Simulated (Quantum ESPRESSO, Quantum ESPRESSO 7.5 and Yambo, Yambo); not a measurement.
**Excitons of PtS2 (1T monolayer): kernels and approximations**

How far does the k mesh set the exciton binding of PtS2 (1T monolayer)?

Method: PBE and many-body steps on it, plane waves, in Quantum ESPRESSO 7.5 and Yambo 5.3.0.

This is a report of a sequence of runs, with most program output left out.

### 1. Starting point

The cell holds 3 atoms: 1 Pt and 2 S. Cell: a = 3.574 Å, b = 3.574 Å, c = 15.000 Å, α = 90.0°, β = 90.0°, γ = 120.0°. It derives from  ([{'formula': 'PtS2', 'spacegroup': 164, 'source': 'prototype of the bulk crystal'}]). Vacuum lies along c.

The structure was relaxed with PBE. The runs that relaxed it are not among those shown.

### 2. Empty states on the mesh, 6×6×1 mesh, 124 bands

This step: Quantum ESPRESSO 7.5; DFT, PBE with spin-orbit coupling, plane waves, norm-conserving pseudopotentials.

The sums over transitions need many empty states on a uniform mesh; this step solves for them.

File pw.in:

```
&control
  calculation = 'nscf'
  prefix = 'x'
  outdir = 'o'
  pseudo_dir = 'pseudo'
/
&system
  ibrav = 0
  nat = 3
  ntyp = 2
  ecutwfc = 76.0
  nbnd = 124
  force_symmorphic = .true.
  noncolin = .true.
  lspinorb = .true.
/
&electrons
  conv_thr = 1e-9
  electron_maxstep = 80
  diago_full_acc = .true.
  diago_thr_init = 5e-6
/
ATOMIC_SPECIES
  Pt 195.08 Pt.upf
  S 32.06 S.upf
CELL_PARAMETERS angstrom
  3.5735305101 -0.0000000000 0.0000000000
  -1.7867652550 3.0947682029 0.0000000000
  0.0000000000 0.0000000000 15.0000000000
ATOMIC_POSITIONS crystal
  Pt 0.0000000000 0.0000000000 0.5000000000
  S 0.3333333333 0.6666666667 0.5818569087
  S 0.6666666667 0.3333333333 0.4181430913
K_POINTS automatic
  6 6 1 0 0 0
```

Run with:

```
$ OMP_NUM_THREADS=1 mpirun -n 8 pw.x -nk 4 -in pw.in > pw.out
```

It took 40 s on 8 MPI ranks of Arm Neoverse V2, shared host; peak memory 1.6 GiB.

Numbers from this step:

```yaml
gap: 1.987 eV
k_of_the_valence_top: 0.1667, 0.1667, 0
k_of_the_conduction_bottom: 0, 0.1667, 0
least_direct_gap: 2.002 eV
k_points_computed: 7
lowest_point_of_the_top_converged_band_above_the_valence_top: 24.35 eV
```

On this mesh the gap is 1.987 eV.

The density comes from a self-consistent run that is not shown, made with spin-orbit coupling and fully relativistic files.

### 3. Conversion and set-up

This step: Yambo 5.3.0; conversion and set-up on PBE with spin-orbit coupling, plane waves, norm-conserving pseudopotentials.

The states are converted to the many-body program's format and the q mesh is built.

Run with:

```
$ (cd o/x.save; p2y > p2y.log; mv SAVE ../..); yambo > setup.log
```

### 4. Screening and self-energy, 6×6×1 mesh, 124 bands, screening to 74.8 eV

G0W0 replaces the xc potential by the self-energy, built once from these orbitals. Only a window of levels is corrected, while the sums run over the empty bands that the input names.

This step: G0W0 on PBE with spin-orbit coupling, plane waves, norm-conserving pseudopotentials.

File gw1.in:

```
HF_and_locXC
gw0
dyson
ppa
em1d
rim_cut
rim_w
RandQpts= 3000000
RandGvec= 100 RL
CUTGeo= "slab z"
RandGvecW= 9 RL
EXXRLvcs= 76 Ry
VXCRLvcs= 304 Ry
Chimod= "HARTREE"
% BndsRnXp
 1 | 124 |
%
NGsBlkXp= 5.5 Ry
% LongDrXp
 1 | 1 | 0 |
%
% GbndRnge
 1 | 124 |
%
DysSolver= "n"
ExtendOut
PPAPntXp= 27.21138 eV
% QPkrange
 5 | 5 | 27 | 34 |
 2 | 2 | 27 | 34 |
 1 | 1 | 27 | 34 |
%
```

Run with:

```
$ OMP_NUM_THREADS=4 mpirun -n 2 yambo -F gw1.in -J gw1 -C gw1 > gw1.log
```

This step gave:

| Property | Result |
| --- | --- |
| G0W0 gap on the points computed | 3.230 eV |
| starting gap on the mesh | 1.987 eV |
| k of the valence top | 0, 0.1667, 0 |
| k of the conduction bottom | 0, 0.1667, 0 |
| least direct G0W0 gap on the computed points | 3.230 eV |

The gap on the mesh goes from 1.99 eV to 3.23 eV, a correction of +1.24 eV.

The gap opens by 1.243 eV; the next steps shift the empty bands rigidly by 1.228 eV, the correction at the start's least direct gap.

### 5. Excitons

Optical absorption needs the electron-hole interaction, solved here in a basis of vertical transitions on the mesh.

This step: Bethe-Salpeter equation on PBE with a scissors shift with spin-orbit coupling, plane waves, norm-conserving pseudopotentials.

File bse3.in:

```
optics
bss
bse
em1s
dipoles
rim_cut
rim_w
RandQpts= 3000000
RandGvec= 100 RL
CUTGeo= "slab z"
RandGvecW= 9 RL
Chimod= "HARTREE"
BSKmod= "SEX"
BSEmod= "resonant"
BSSmod= "d"
BSENGexx= 30 Ry
BSENGBlk= 5.5 Ry
% BSEQptR
 1 | 1 |
%
% BSEBands
 19 | 38 |
%
% BEnRange
 0 | 8 | eV
%
% BDmRange
 0.1 | 0.1 | eV
%
BEnSteps= 161
% BLongDir
 1 | 0 | 0 |
%
% BndsRnXs
 1 | 72 |
%
NGsBlkXs= 5.5 Ry
% LongDrXs
 1 | 1 | 0 |
%
% KfnQP_E
 1.228 | 1.0 | 1.0 |
%
WRbsWF
```

Run with:

```
$ OMP_NUM_THREADS=4 mpirun -n 2 yambo -F bse3.in -J bse3 -C bse3 > bse3.log
```

This step gave:

* transitions in the window: 3456
* direct gap of the transition levels: 3.230 eV
* lowest state: 2.085 eV
* first strong exciton (over a fiftieth of the strongest listed): 2.113 eV
* binding of the lowest state below the direct gap: 1.144 eV

The lowest state lies at 2.085 eV, 1.144 eV under the direct gap.

Lines within 3 meV are set at the lowest of them, and the highest group, which the list may cut short, is left out. Lines of the exciton spectrum (strongest = 100):

| position (eV) | lines merged | strength, relative |
| --- | --- | --- |
| 2.086 | 2 | 0.1 |
| 2.091 | 1 | 0.0 |
| 2.096 | 2 | 0.4 |
| 2.113 | 2 | 34 |
| 2.128 | 1 | 0.6 |
| 2.139 | 1 | 0.3 |
| 2.145 | 1 | 0.1 |
| 2.151 | 1 | 0.0 |
| 2.156 | 2 | 1.0 |
| 2.180 | 2 | 23 |
| 2.212 | 2 | 100 |
| 2.243 | 1 | 1.4 |
| 2.250 | 2 | 8.6 |
| 2.272 | 1 | 61 |

The Im polarisability of the sheet has structure finer than the step of the table below, so its rows give means over 0.2 eV, whole bins alone (the curve runs from 0 to 8 eV). Peaks (eV: height): BSE 2.30: 35.8, 4.25: 10.3, 6.80: 6.71; no electron-hole interaction 3.80: 24.8, 4.25: 17.9, 5.20: 10.9, 5.65: 10.3, 7.90: 7.58.

Sheet polarisability (bohr); field along x; broadening 0.1 eV; transition window only. Limits: finite bands, cutoff and mesh; d states lean on the start; exciton not shown settled in the k mesh. Im polarisability of the sheet against photon energy; means over each step:

| photon energy (eV) | BSE | no electron-hole interaction |
| --- | --- | --- |
| 0.2 | 0.202 | 0.0933 |
| 0.4 | 0.239 | 0.104 |
| 0.6 | 0.288 | 0.117 |
| 0.8 | 0.355 | 0.132 |
| 1.0 | 0.450 | 0.150 |
| 1.2 | 0.593 | 0.174 |
| 1.4 | 0.828 | 0.203 |
| 1.6 | 1.26 | 0.242 |
| 1.8 | 2.23 | 0.293 |
| 2.0 | 5.52 | 0.366 |
| 2.2 | 21.7 | 0.473 |
| 2.4 | 29.5 | 0.642 |
| 2.6 | 22.3 | 0.946 |
| 2.8 | 23.2 | 1.61 |
| 3.0 | 15.2 | 3.80 |
| 3.2 | 13.0 | 13.8 |
| 3.4 | 12.6 | 18.3 |
| 3.6 | 8.16 | 18.6 |
| 3.8 | 6.54 | 22.7 |
| 4.0 | 5.52 | 15.5 |
| 4.2 | 9.07 | 16.8 |
| 4.4 | 6.49 | 15.0 |
| 4.6 | 7.44 | 11.6 |
| 4.8 | 4.55 | 8.35 |
| 5.0 | 2.33 | 6.70 |
| 5.2 | 2.83 | 9.58 |
| 5.4 | 3.59 | 6.81 |
| 5.6 | 2.20 | 8.89 |
| 5.8 | 3.17 | 6.26 |
| 6.0 | 3.60 | 3.32 |
| 6.2 | 4.58 | 3.88 |
| 6.4 | 3.90 | 3.89 |
| 6.6 | 3.08 | 2.24 |
| 6.8 | 6.14 | 4.15 |
| 7.0 | 4.59 | 3.97 |
| 7.2 | 2.62 | 5.06 |
| 7.4 | 1.94 | 3.71 |
| 7.6 | 2.43 | 3.72 |
| 7.8 | 3.79 | 6.47 |

### 6. Levels from G0W0

This step: Bethe-Salpeter equation on PBE with G0W0 levels with spin-orbit coupling, plane waves, norm-conserving pseudopotentials.

bse4.in, as its differences from bse3.in of step 5:

```diff
@@ -21,6 +21,6 @@
 % BSEBands
- 19 | 38 |
+ 23 | 34 |
 %
 % BEnRange
- 0 | 8 | eV
+ 0 | 7 | eV
 %
@@ -29,3 +29,3 @@
 %
-BEnSteps= 161
+BEnSteps= 141
 % BLongDir
@@ -40,5 +40,3 @@
 %
-% KfnQP_E
- 1.228 | 1.0 | 1.0 |
-%
+KfnQPdb= "E < ./gw2/ndb.QP"
 WRbsWF
```

Run with:

```
$ OMP_NUM_THREADS=4 mpirun -n 2 yambo -F bse4.in -J bse4,bse3_W -C bse4 > bse4.log
```

This step gave:

- transitions in the window: 1152
- direct gap of the transition levels: 3.230 eV
- lowest state: 2.124 eV
- first strong exciton (over a fiftieth of the strongest listed): 2.167 eV
- binding of the lowest state below the direct gap: 1.106 eV

The lowest state lies at 2.124 eV, 1.106 eV under the direct gap.

The Im polarisability of the sheet has structure finer than the step of the table below, so its rows give means over 0.2 eV, whole bins alone (the curve runs from 0 to 7 eV). Peaks (eV: height): BSE 2.40: 27.0, 2.80: 36.1; no electron-hole interaction 3.80: 34.5.

Sheet polarisability (bohr); field along x; broadening 0.1 eV; transition window only. Limits: finite bands, cutoff and mesh; d states lean on the start; exciton not shown settled in the k mesh. The Im polarisability of the sheet by photon energy; means over each step:

| photon energy (eV) | BSE | no electron-hole interaction |
| --- | --- | --- |
| 0.2 | 0.173 | 0.0812 |
| 0.4 | 0.205 | 0.0905 |
| 0.6 | 0.245 | 0.102 |
| 0.8 | 0.300 | 0.115 |
| 1.0 | 0.378 | 0.131 |
| 1.2 | 0.491 | 0.152 |
| 1.4 | 0.671 | 0.177 |
| 1.6 | 0.986 | 0.210 |
| 1.8 | 1.64 | 0.254 |
| 2.0 | 3.53 | 0.315 |
| 2.2 | 12.7 | 0.403 |
| 2.4 | 25.1 | 0.540 |
| 2.6 | 22.0 | 0.774 |
| 2.8 | 31.4 | 1.26 |
| 3.0 | 15.9 | 2.71 |
| 3.2 | 10.6 | 9.27 |
| 3.4 | 11.3 | 13.7 |
| 3.6 | 9.20 | 15.6 |
| 3.8 | 9.14 | 30.3 |
| 4.0 | 5.82 | 16.8 |
| 4.2 | 6.41 | 13.8 |
| 4.4 | 8.49 | 13.0 |
| 4.6 | 5.67 | 12.2 |
| 4.8 | 3.51 | 12.2 |
| 5.0 | 2.50 | 8.00 |
| 5.2 | 2.76 | 8.04 |
| 5.4 | 1.37 | 9.68 |
| 5.6 | 0.928 | 6.52 |
| 5.8 | 0.541 | 5.09 |
| 6.0 | 0.342 | 4.48 |
| 6.2 | 0.220 | 4.53 |
| 6.4 | 0.171 | 2.06 |
| 6.6 | 0.142 | 1.15 |
| 6.8 | 0.121 | 0.730 |

### 7. Beyond Tamm-Dancoff

This step: Bethe-Salpeter equation on PBE with a scissors shift with spin-orbit coupling, plane waves, norm-conserving pseudopotentials.

bse5.in, as its differences from bse4.in of step 6:

```diff
@@ -13,3 +13,3 @@
 BSKmod= "SEX"
-BSEmod= "resonant"
+BSEmod= "coupling"
 BSSmod= "d"
@@ -40,3 +40,5 @@
 %
-KfnQPdb= "E < ./gw2/ndb.QP"
+% KfnQP_E
+ 1.228 | 1.0 | 1.0 |
+%
 WRbsWF
```

Run with:

```
$ OMP_NUM_THREADS=4 mpirun -n 2 yambo -F bse5.in -J bse5,bse3_W -C bse5 > bse5.log
```

This step gave:

```
transitions in the window                                      : 1152
direct gap of the transition levels                            : 3.230 eV
lowest state                                                   : 2.097 eV
first strong exciton (over a fiftieth of the strongest listed) : 2.130 eV
binding of the lowest state below the direct gap               : 1.132 eV
```

The lowest state lies at 2.097 eV, 1.132 eV under the direct gap.

### 8. Finite momentum (q 2)

bse6.in, as its differences from bse5.in of step 7:

```diff
@@ -13,3 +13,3 @@
 BSKmod= "SEX"
-BSEmod= "coupling"
+BSEmod= "resonant"
 BSSmod= "d"
@@ -18,3 +18,3 @@
 % BSEQptR
- 1 | 1 |
+ 2 | 2 |
 %
@@ -24,3 +24,3 @@
 % BEnRange
- 0 | 7 | eV
+ 0 | 6 | eV
 %
@@ -29,3 +29,3 @@
 %
-BEnSteps= 141
+BEnSteps= 121
 % BLongDir
```

Run with:

```
$ OMP_NUM_THREADS=4 mpirun -n 2 yambo -F bse6.in -J bse6,bse3_W -C bse6 > bse6.log
```

Numbers from this step:

* transitions in the window: 1152
* lowest state: 2.127 eV
* first strong exciton (over a fiftieth of the strongest listed): 2.129 eV

The lowest state lies at 2.127 eV.

### 9. Finite momentum (q 3)

bse7.in, as its differences from bse6.in of step 8:

```diff
@@ -18,3 +18,3 @@
 % BSEQptR
- 2 | 2 |
+ 3 | 3 |
 %
```

Run with:

```
$ OMP_NUM_THREADS=4 mpirun -n 2 yambo -F bse7.in -J bse7,bse3_W -C bse7 > bse7.log
```

This step gave:

| Property | Result |
| --- | --- |
| transitions in the window | 1152 |
| lowest state | 2.105 eV |
| first strong exciton (over a fiftieth of the strongest listed) | 2.142 eV |

The lowest state lies at 2.105 eV.

### 10. RPA with local fields (no direct term)

File bse8.in:

```
optics
bss
bse
em1s
dipoles
rim_cut
rim_w
RandQpts= 3000000
RandGvec= 100 RL
CUTGeo= "slab z"
RandGvecW= 9 RL
Chimod= "HARTREE"
BSKmod= "HARTREE"
BSEmod= "resonant"
BSSmod= "h"
BSENGexx= 30 Ry
BSENGBlk= 5.5 Ry
% BSEQptR
 1 | 1 |
%
% BSEBands
 19 | 38 |
%
% BEnRange
 0 | 8 | eV
%
% BDmRange
 0.1 | 0.1 | eV
%
BEnSteps= 161
% BLongDir
 1 | 0 | 0 |
%
% BndsRnXs
 1 | 72 |
%
NGsBlkXs= 5.5 Ry
% LongDrXs
 1 | 1 | 0 |
%
% KfnQP_E
 1.228 | 1.0 | 1.0 |
%
BSHayTrs= -0.02
```

Run with:

```
$ OMP_NUM_THREADS=4 mpirun -n 2 yambo -F bse8.in -J bse8,bse3_W -C bse8 > bse8.log
```

This step gave:

```yaml
transitions_in_the_window: 3456
direct_gap_of_the_transition_levels: 3.230 eV
```

The Im polarisability of the sheet has structure finer than the step of the table below, so its rows give means over 0.25 eV, whole bins alone (the curve runs from 0 to 8 eV). Peaks (eV: height): BSE 3.850: 19.0, 4.300: 14.7, 5.200: 11.9, 5.750: 14.4, 7.250: 6.20, 7.950: 8.31; no electron-hole interaction 3.800: 24.8, 4.250: 17.9, 5.200: 10.9, 5.650: 10.3, 7.900: 7.58.

Sheet polarisability (bohr); field along x; broadening 0.1 eV; transition window only. Limits: finite bands, cutoff and mesh; d states lean on the start. Im polarisability of the sheet against photon energy; means over each step:

| photon energy (eV) | BSE | no electron-hole interaction |
| --- | --- | --- |
| 0.25 | 0.0822 | 0.0958 |
| 0.50 | 0.0936 | 0.110 |
| 0.75 | 0.108 | 0.128 |
| 1.00 | 0.126 | 0.151 |
| 1.25 | 0.149 | 0.181 |
| 1.50 | 0.180 | 0.221 |
| 1.75 | 0.223 | 0.279 |
| 2.00 | 0.287 | 0.367 |
| 2.25 | 0.389 | 0.510 |
| 2.50 | 0.571 | 0.776 |
| 2.75 | 0.981 | 1.40 |
| 3.00 | 2.55 | 4.05 |
| 3.25 | 9.95 | 15.6 |
| 3.50 | 13.0 | 18.4 |
| 3.75 | 16.0 | 21.9 |
| 4.00 | 13.8 | 15.9 |
| 4.25 | 13.9 | 16.9 |
| 4.50 | 12.7 | 12.8 |
| 4.75 | 11.5 | 9.46 |
| 5.00 | 7.90 | 6.99 |
| 5.25 | 10.2 | 8.84 |
| 5.50 | 8.11 | 7.44 |
| 5.75 | 11.5 | 7.63 |
| 6.00 | 4.91 | 3.42 |
| 6.25 | 5.33 | 4.08 |
| 6.50 | 3.85 | 2.86 |
| 6.75 | 3.92 | 3.55 |
| 7.00 | 5.04 | 4.11 |
| 7.25 | 5.71 | 4.92 |
| 7.50 | 3.94 | 3.26 |
| 7.75 | 5.66 | 5.79 |

### 11. Window without empty bands

File bse9.in:

```
optics
bss
bse
em1s
dipoles
rim_cut
rim_w
RandQpts= 3000000
RandGvec= 100 RL
CUTGeo= "slab z"
RandGvecW= 9 RL
Chimod= "HARTREE"
BSKmod= "SEX"
BSEmod= "resonant"
BSSmod= "d"
BSENGexx= 30 Ry
BSENGBlk= 5.5 Ry
% BSEQptR
 1 | 1 |
%
% BSEBands
 29 | 30 |
%
% BEnRange
 0 | 6 | eV
%
% BDmRange
 0.1 | 0.1 | eV
%
BEnSteps= 121
% BLongDir
 1 | 0 | 0 |
%
% BndsRnXs
 1 | 72 |
%
NGsBlkXs= 5.5 Ry
% LongDrXs
 1 | 1 | 0 |
%
% KfnQP_E
 1.228 | 1.0 | 1.0 |
%
WRbsWF
```

Run with:

```
$ OMP_NUM_THREADS=4 mpirun -n 2 yambo -F bse9.in -J bse9,bse3_W -C bse9 > bse9.log
```

The run stopped with an error.

The program's words: [ERROR] STOP signal received while in[09.01.01] Transition pre-analysis @q1 [ERROR] The whole BSE has zero dimension !

The fault put into this input: window without empty bands.

### 12. Empty states on the mesh, 9×9×1 mesh, 52 bands

This step: Quantum ESPRESSO 7.5; DFT, PBE with spin-orbit coupling, plane waves, norm-conserving pseudopotentials.

Edit pw.in of step 2 so:

```diff
@@ -11,3 +11,3 @@
   ecutwfc = 76.0
-  nbnd = 124
+  nbnd = 52
   force_symmorphic = .true.
@@ -34,2 +34,2 @@
 K_POINTS automatic
-  6 6 1 0 0 0
+  9 9 1 0 0 0
```

Run with:

```
$ OMP_NUM_THREADS=1 mpirun -n 8 pw.x -nk 4 -in pw.in > pw.out
```

Run time: 16 s. Hardware: 8 MPI ranks; peak memory 1.1 GiB; 2.1 min of CPU time.

Numbers from this step:

| Quantity | Value |
| --- | --- |
| gap | 1.753 eV |
| k of the valence top | 0.1111, 0.1111, 0 |
| k of the conduction bottom | 0, 0.2222, 0 |
| least direct gap | 1.805 eV |
| k points computed | 12 |
| lowest point of the top converged band, above the valence top | 10.44 eV |

On this mesh the gap is 1.753 eV.

### 13. Conversion and set-up

This step: Yambo 5.3.0; conversion and set-up on PBE with spin-orbit coupling, plane waves, norm-conserving pseudopotentials.

Run with:

```
$ (cd o/x.save; p2y > p2y.log; mv SAVE ../..); yambo > setup.log
```

### 14. k mesh (9×9×1)

This step: Bethe-Salpeter equation on PBE with a scissors shift with spin-orbit coupling, plane waves, norm-conserving pseudopotentials.

File bse10.in:

```
optics
bss
bse
em1s
dipoles
rim_cut
rim_w
RandQpts= 3000000
RandGvec= 100 RL
CUTGeo= "slab z"
RandGvecW= 9 RL
Chimod= "HARTREE"
BSKmod= "SEX"
BSEmod= "resonant"
BSSmod= "d"
BSENGexx= 30 Ry
BSENGBlk= 4 Ry
% BSEQptR
 1 | 1 |
%
% BSEBands
 21 | 34 |
%
% BEnRange
 0 | 7 | eV
%
% BDmRange
 0.1 | 0.1 | eV
%
BEnSteps= 141
% BLongDir
 1 | 0 | 0 |
%
% BndsRnXs
 1 | 52 |
%
NGsBlkXs= 4 Ry
% LongDrXs
 1 | 1 | 0 |
%
% KfnQP_E
 1.228 | 1.0 | 1.0 |
%
WRbsWF
```

Run with:

```
$ OMP_NUM_THREADS=4 mpirun -n 2 yambo -F bse10.in -J bse10 -C bse10 > bse10.log
```

This step gave:

```
transitions in the window                                      : 3240
direct gap of the transition levels                            : 3.033 eV
lowest state                                                   : 2.079 eV
first strong exciton (over a fiftieth of the strongest listed) : 2.126 eV
binding of the lowest state below the direct gap               : 0.9534 eV
```

The lowest state lies at 2.079 eV, 0.953 eV under the direct gap.

The Im polarisability of the sheet has structure finer than the step of the table below, so its rows give means over 0.25 eV, whole bins alone (the curve runs from 0 to 7 eV). Peaks (eV: height): BSE 2.400: 41.3, 2.750: 26.2; no electron-hole interaction 3.250: 24.5, 3.700: 24.7, 4.200: 20.8, 5.250: 10.4.

Sheet polarisability (bohr); field along x; broadening 0.1 eV; transition window only. Limits: finite bands, cutoff and mesh; d states lean on the start; exciton not shown settled in the k mesh. Im polarisability of the sheet against photon energy; means over each step:

| photon energy (eV) | BSE | no electron-hole interaction |
| --- | --- | --- |
| 0.25 | 0.203 | 0.0939 |
| 0.50 | 0.254 | 0.109 |
| 0.75 | 0.327 | 0.127 |
| 1.00 | 0.440 | 0.151 |
| 1.25 | 0.628 | 0.183 |
| 1.50 | 0.987 | 0.227 |
| 1.75 | 1.84 | 0.291 |
| 2.00 | 5.20 | 0.389 |
| 2.25 | 25.7 | 0.556 |
| 2.50 | 27.1 | 0.886 |
| 2.75 | 22.9 | 1.78 |
| 3.00 | 16.6 | 6.34 |
| 3.25 | 11.8 | 18.9 |
| 3.50 | 9.55 | 15.4 |
| 3.75 | 7.84 | 21.2 |
| 4.00 | 7.17 | 16.0 |
| 4.25 | 6.58 | 17.2 |
| 4.50 | 6.49 | 11.4 |
| 4.75 | 4.05 | 9.93 |
| 5.00 | 3.33 | 8.65 |
| 5.25 | 2.28 | 9.33 |
| 5.50 | 1.90 | 6.27 |
| 5.75 | 2.05 | 6.53 |
| 6.00 | 1.47 | 4.13 |
| 6.25 | 0.721 | 3.15 |
| 6.50 | 0.429 | 2.83 |
| 6.75 | 0.208 | 3.21 |

The window of bands is narrower than in the first exciton run, so this row is not like for like with it.

### 15. Empty states on the mesh, 12×12×1 mesh, 52 bands

This step: Quantum ESPRESSO 7.5; DFT, PBE with spin-orbit coupling, plane waves, norm-conserving pseudopotentials.

Edit pw.in of step 12 so:

```diff
@@ -34,2 +34,2 @@
 K_POINTS automatic
-  9 9 1 0 0 0
+  12 12 1 0 0 0
```

Run with:

```
$ OMP_NUM_THREADS=1 mpirun -n 8 pw.x -nk 4 -in pw.in > pw.out
```

Run time: 27 s. Hardware: 8 MPI ranks; peak memory 1.1 GiB; 3.6 min of CPU time.

Numbers from this step:

```
gap                                                           : 1.736 eV
k of the valence top                                          : 0.1667, 0.1667, 0
k of the conduction bottom                                    : 0, 0.25, 0
least direct gap                                              : 1.848 eV
k points computed                                             : 19
lowest point of the top converged band, above the valence top : 10.48 eV
```

On this mesh the gap is 1.736 eV.

### 16. Conversion and set-up

This step: Yambo 5.3.0; conversion and set-up on PBE with spin-orbit coupling, plane waves, norm-conserving pseudopotentials.

Run with:

```
$ (cd o/x.save; p2y > p2y.log; mv SAVE ../..); yambo > setup.log
```

### 17. k mesh (12×12×1)

This step: Bethe-Salpeter equation on PBE with a scissors shift with spin-orbit coupling, plane waves, norm-conserving pseudopotentials.

bse11.in, as its differences from bse10.in of step 14:

```diff
@@ -21,6 +21,6 @@
 % BSEBands
- 21 | 34 |
+ 23 | 34 |
 %
 % BEnRange
- 0 | 7 | eV
+ 0 | 6 | eV
 %
@@ -29,3 +29,3 @@
 %
-BEnSteps= 141
+BEnSteps= 121
 % BLongDir
```

Run with:

```
$ OMP_NUM_THREADS=4 mpirun -n 2 yambo -F bse11.in -J bse11 -C bse11 > bse11.log
```

Numbers from this step:

```
transitions in the window                                      : 4608
direct gap of the transition levels                            : 3.076 eV
lowest state                                                   : 2.131 eV
first strong exciton (over a fiftieth of the strongest listed) : 2.183 eV
binding of the lowest state below the direct gap               : 0.9455 eV
```

The lowest state lies at 2.131 eV, 0.945 eV under the direct gap.

The window of bands is narrower than in the first exciton run, so this row is not like for like with it.

[end of part 1 of 2]

[Paths, hosts, dates, memory and timing lines, banners, echoed tables and standing remarks are left out of the program output.]

[Logs are printed without paths, hosts, clocks, repeated set-up lines and the standing remarks that a program may print on its own settings, such as how far it seeks lower states.]

[Runs of the session that timed out or met a known fault of the program may be left out.]

[Hosts, paths, dates, database ids (printed as entryN), source tags and the programs' standing remarks are cut or masked in the printed files.]
